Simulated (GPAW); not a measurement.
**K3LiCl4 (ordered alloy, started on the rocksalt lattice) (Pm-3m): changed settings of a GW run in GPAW**

What do changed inputs do to GW on K3LiCl4 (ordered alloy, started on the rocksalt lattice) (Pm-3m)?

Calculated with GPAW 26.7.0; PBE and many-body steps on it, plane waves.

Most raw output is cut from this account.

The structure was built from a prototype and need not be the compound's stable phase.

## (1) The structure

Symmetry: Pm-3m, No. 221, cubic system. The conventional cell has a = 6.182 Å, b = 6.182 Å, c = 6.182 Å, α = 90.00°, β = 90.00°, γ = 90.00°. Li has 6 Cl at 3.09 Å nearest. Nearest to Cl lie 6 K at 3.09 Å. Nearest to K lie 6 Cl at 3.09 Å. Cl has 4 K at 3.09 Å and 2 Li at 3.09 Å nearest. Farther neighbours and most contacts between anions are not listed.

As a file:

```xyz
8
Lattice="6.1821 0.0000 0.0000 0.0000 6.1821 0.0000 0.0000 0.0000 6.1821" Properties=species:S:1:pos:R:3 pbc="T T T"
Li    0.0000    0.0000    0.0000
Cl    3.0910    3.0910    3.0910
K     3.0910    3.0910    0.0000
Cl    0.0000    0.0000    3.0910
K     3.0910    0.0000    3.0910
Cl    0.0000    3.0910    0.0000
K     0.0000    3.0910    3.0910
Cl    3.0910    0.0000    0.0000
```

The structure was relaxed with PBE. The structure type comes from a generator and need not be one that this composition takes. The runs that relaxed it are not among those shown.

## (2) Base

This step: GPAW 26.7.0; G0W0 on PBE, plane waves, PAW.

Now the one-shot GW correction: screening in the RPA, then the self-energy of the levels asked for.

run.py

```python
import json
import numpy as np
from gpaw.mpi import world
from gpaw.response.g0w0 import G0W0

gw = G0W0('full.gpw',
    filename='gw',
    kpts=[0],
    bands=(26, 30),
    ecut=30,
    nbands=88,
    integrate_gamma='WS',
    ppa=True)
gw.calculate()
res = {mode: {k: v for k, v in r.items() if k != 'sigma_eskwn'}
       for mode, r in gw.all_results.items()}

if world.rank == 0:
    with open('result.json', 'w') as f:
        json.dump(res, f, default=lambda x: x.tolist())
```

Command:

```
$ mpirun -n 4 gpaw python run.py
```

Elapsed: 17 s, on 4 MPI ranks of Arm Neoverse V1, shared host; peak memory 1.7 GiB.

This step gave:

* G0W0 gap on the points computed: 7.167 eV
* least direct G0W0 gap on the computed points: 7.167 eV
* Z at the valence top: 0.8310
* Z at the conduction bottom: 0.8828
* starting gap on the mesh: 4.696 eV
* k of the valence top: 0, 0, 0
* k of the conduction bottom: 0, 0, 0

The gap on the mesh goes from 4.70 eV to 7.17 eV, a correction of +2.47 eV.

## (3) Fit frequency of the plasmon pole

Edit run.py of step 2 so:

```diff
@@ -9,6 +9,7 @@
     bands=(26, 30),
-    ecut=30,
-    nbands=88,
+    ecut=40,
+    nbands=135,
     integrate_gamma='WS',
-    ppa=True)
+    ppa=True,
+    E0=5.0)
 gw.calculate()
```

Command:

```
$ mpirun -n 4 gpaw python run.py
```

Run time: 25 s. Hardware: 4 MPI ranks; peak memory 2 GiB; 98 s of CPU time.

This step gave:

| Item | Value |
| --- | --- |
| G0W0 gap on the points computed | 7.107 eV |
| least direct G0W0 gap on the computed points | 7.107 eV |
| Z at the valence top | 0.8024 |
| Z at the conduction bottom | 0.8586 |
| starting gap on the mesh | 4.696 eV |
| k of the valence top | 0, 0, 0 |
| k of the conduction bottom | 0, 0, 0 |

Against G0W0 in GPAW (2×2×2 mesh, 88 bands, screening to 30 eV, Godby-Needs plasmon pole), the gap moves by −0.060 eV.

## (4) Correction for sheets without truncation

Edit run.py of step 3 so:

```diff
@@ -11,5 +11,5 @@
     nbands=135,
-    integrate_gamma='WS',
+    integrate_gamma='sphere',
     ppa=True,
-    E0=5.0)
+    q0_correction=True)
 gw.calculate()
```

Command:

```
$ mpirun -n 4 gpaw python run.py
```

Elapsed: 13 s, on 4 MPI ranks; peak memory 0.66 GiB.

The run stopped with an error after 13 s.

The fault put into this input: correction for sheets without truncation.

## (5) The runs together

Times are wall times on 4 MPI ranks of Arm Neoverse V1, shared host, good to a factor of about two.

```csv
run,mesh,bands,screening cutoff (eV),DFT gap (eV),gap on the mesh (eV),direct (eV),time
base,2×2×2,88,30,4.696,7.167,7.167,17 s
fit frequency of the plasmon pole,2×2×2,135,40,4.696,7.107,7.107,25 s
```

## (6) Outcome

```yaml
base: 7.167 eV
fit_frequency_of_the_plasmon_pole: 7.107 eV
known_limits: not at the basis limit; coarse k mesh
```

**Reading.** Fit frequency of the plasmon pole: −0.060 eV against base (keys changed: ecut_chi, nbands and E0; the shift is their joint effect). Bands and cutoff are finite, so the gap is not at the basis limit. The miss can reach some tenths of an eV and take either sign; the mesh is an error of its own. These stock PAW sets were not made for GW. In the G0W0 runs levels were corrected at 1 k point alone, so a gap called «on the mesh» is the least over those, and an edge elsewhere would be missed. The 2×2×2 mesh is coarse for this cell, which bears on the long-range parts of exchange and screening.

[Paths, hosts, dates, memory and timing lines, banners, echoed tables and standing remarks are left out of the program output.]

[Logs are printed without paths, hosts, clocks, repeated set-up lines and the standing remarks that a program may print on its own settings, such as how far it seeks lower states.]

[Runs of the session that timed out or met a known fault of the program may be left out.]

[Hosts, paths, dates, database ids (printed as entryN), source tags and the programs' standing remarks are cut or masked in the printed files.]
